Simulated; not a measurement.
## 1T-NiSSe monolayer: dipole of the cell against applied field, fitted and tested on a withheld row

System: 1T-NiSSe monolayer, 1 Se, 1 Ni and 1 S in the cell. Cell as run: a = 3.405, b = 3.405, c = 20.438 Å, angles 90.0, 90.0, 120.0°, 3 atoms. From the study “1T-NiSSe monolayer in a perpendicular field”.

Method: plane-wave DFT, PBE-D3(BJ), built-in PAW; response to a field along the normal, atoms held. Semilocal functionals give gaps that are too small, and excitons are not included. The main runs have no spin polarisation; a magnetic state could lie lower and would change these results. Spin-orbit coupling is left out.

Computed values, one withheld:

| applied field (V/Å) | dipole of the cell (e·Å) |
| --- | --- |
| -0.2 | -0.0939 |
| -0.1 | -0.0677 |
| 0 | -0.0415 |
| 0.1 | -0.0152 |
| 0.2 | 0.0110 |
| 0.35 | ? |

Q: What dipole of the cell should the row at applied field = 0.35 V/Å hold? Fit a suitable law to the other rows.

**Law.** In a weak field the induced dipole is proportional to the field, so the points should lie on a straight line whose intercept is the permanent dipole. In symbols, p = c0 + c1 F, with dipole of the cell in e·Å.

**Fit.** Least squares on 5 rows: the means are -5.5511e-18 for F and -0.04146 for the value; the sums about the means are Sxx = 0.1 and Sxy = 0.02623. So c1 = Sxy/Sxx = 0.2623 and c0 = -0.04146 − c1 × (-5.5511e-18) = -0.04146.

| applied field (V/Å) | computed | fit | computed − fit |
| --- | --- | --- | --- |
| -0.2 | -0.0939 | -0.09392 | 0.00002 |
| -0.1 | -0.0677 | -0.06769 | -0.00001 |
| 0 | -0.0415 | -0.04146 | -0.00004 |
| 0.1 | -0.0152 | -0.01523 | 0.00003 |
| 0.2 | 0.0110 | 0.01100 | 0.00000 |

The slope, 0.262 e Å²/V, is the response of the cell; times 14.40 eV Å it is a polarisability volume α of 3.78 Å³. Over the cell's area of 10.04 Å², 4πα/A = 4.73 Å, which in a slab model is d (1 − 1/ε).

**Prediction.** At applied field = 0.35 V/Å the law predicts 0.05034 e·Å. The computed value is 0.0506 e·Å, 0.00026 above the prediction (0.5 % of it). The row lies beyond the fitted rows, so this is an extrapolation. The miss is 10 times the rms residual of the fit, 0.00002.

Wall times in the study that this comes from, which may hold more runs than are used here (PBE-D3(BJ), NiSeS, 3 atoms, k-mesh 18×18×1, cutoff 420 eV), all on 2 threads of Arm Neoverse V2, shared host:

| run | runs | wall time |
| --- | --- | --- |
| SCF, bands and DOS | 2 | 29 to 31 s each |
| SCF and bands | 4 | 19 s each |

[Hosts, paths, dates, database ids (printed as entryN), source tags and the programs' standing remarks are cut or masked in the printed files.]

[Maps of the electrostatic potential energy from the program leave out the sawtooth potential of an applied field or a dipole correction, so their vacuum need not be flat; planar profiles and work functions include it.]
